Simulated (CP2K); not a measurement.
Two runs for the O K edge of phosphoric acid. Run A: CP2K XAS_TDP, all-electron GAPW, PBEh(45%), aug-cc-pVDZ, TDA, no relativity. Run B differs in one setting.

First lines with a strength over 0.0015. A:

```
                           atom  energy (eV)  states  strength, one atom
O1 (bonded to P and H), 3 alike       530.86       1              0.0160
                                      532.50       1              0.0196
                                      533.16       1              0.0095
                                      533.73       1              0.0191
                                      534.05       1              0.0070
               O5 (bonded to P)       529.63       1              0.0064
                                      530.63       2              0.0281
                                      531.49       1              0.0226
                                      531.90       1              0.0019
                                      532.05       2              0.0242
```

B:

```
                           atom  energy (eV)  states  strength, one atom
O1 (bonded to P and H), 3 alike       536.33       1              0.0158
                                      537.97       1              0.0194
                                      538.63       1              0.0094
                                      539.20       1              0.0189
                                      539.52       1              0.0069
               O5 (bonded to P)       534.22       1              0.0063
                                      535.23       2              0.0278
                                      536.08       1              0.0224
                                      536.49       1              0.0018
                                      536.64       2              0.0240
```

Which was it: GW2X switched on, the basis, the functional, scalar relativity switched on?

GW2X switched on. GW2X shifts an atom's lines together and keeps their spacings. Against PBEh(45%) in aug-cc-pVDZ, the leading lines move by +5.47 eV (O1, to 536.33) and +4.60 eV (O5, to 535.23).

Wall times of the underlying runs (CP2K, core-level spectrum, PBEh(45%), all-electron, H3O4P, 8 atoms, basis aug-cc-pVDZ): 2 runs, 16 to 32 s each, on 2 threads of Arm Neoverse V2, shared host.

[Banner, clock and machine lines of the logs are left out without a mark of their own.]

[Logs are printed without paths, hosts, clocks, repeated set-up lines and the standing remarks that a program may print on its own settings, such as how far it seeks lower states.]

[Hosts, paths, dates, database ids (printed as entryN), source tags and the programs' standing remarks are cut or masked in the printed files.]
